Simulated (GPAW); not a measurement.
Two runs on SnCl2 (2H monolayer).

The cell holds 3 atoms: 1 Sn and 2 Cl. Its edges and angles: a = 3.913 Å, b = 3.913 Å, c = 14.100 Å, α = 90.0°, β = 90.0°, γ = 120.0°. Vacuum lies along c.

```xyz
3
Lattice="3.9127 0.0000 0.0000 -1.9563 3.3885 0.0000 0.0000 0.0000 14.1000" Properties=species:S:1:pos:R:3
Sn    0.0000    2.2590    7.0500
Cl    1.9563    1.1295    8.7395
Cl    1.9563    1.1295    5.3605
```

The structure was relaxed with LDA. The runs that relaxed it are not among those shown.

The first (GPAW, one-shot HSE06 on LDA, PAW, 9×9×1 mesh, static) moved the gap on the mesh from 2.51 eV to 3.43 eV.

What gap does the second give (GPAW, one-shot PBE0 on LDA, PAW, 9×9×1 mesh, static)?

4.15 eV, that is +0.72 eV from the first. A hybrid holds a fixed share of exchange, and no screening is computed.

Measured cost of this study's runs, whether or not they are used above (GPAW, SnCl2, 3 atoms, k-mesh 9×9×1, cutoff 450 eV), all on 4 MPI ranks of Arm Neoverse V1, shared host:

| run | level | wall time |
| --- | --- | --- |
| SCF | LDA | 7.7 s |
| hybrid levels | HSE06 on LDA | 6.3 s |
| hybrid levels | PBE0 on LDA | 8.1 s |

Each time is that of one step. Some steps read the files of earlier runs, which need not all be listed here.

[Paths, hosts, dates, memory and timing lines, banners, echoed tables and standing remarks are left out of the program output.]

[Logs are printed without paths, hosts, clocks, repeated set-up lines and the standing remarks that a program may print on its own settings, such as how far it seeks lower states.]

[Runs of the session that timed out or met a known fault of the program may be left out.]

[Hosts, paths, dates, database ids (printed as entryN), source tags and the programs' standing remarks are cut or masked in the printed files.]
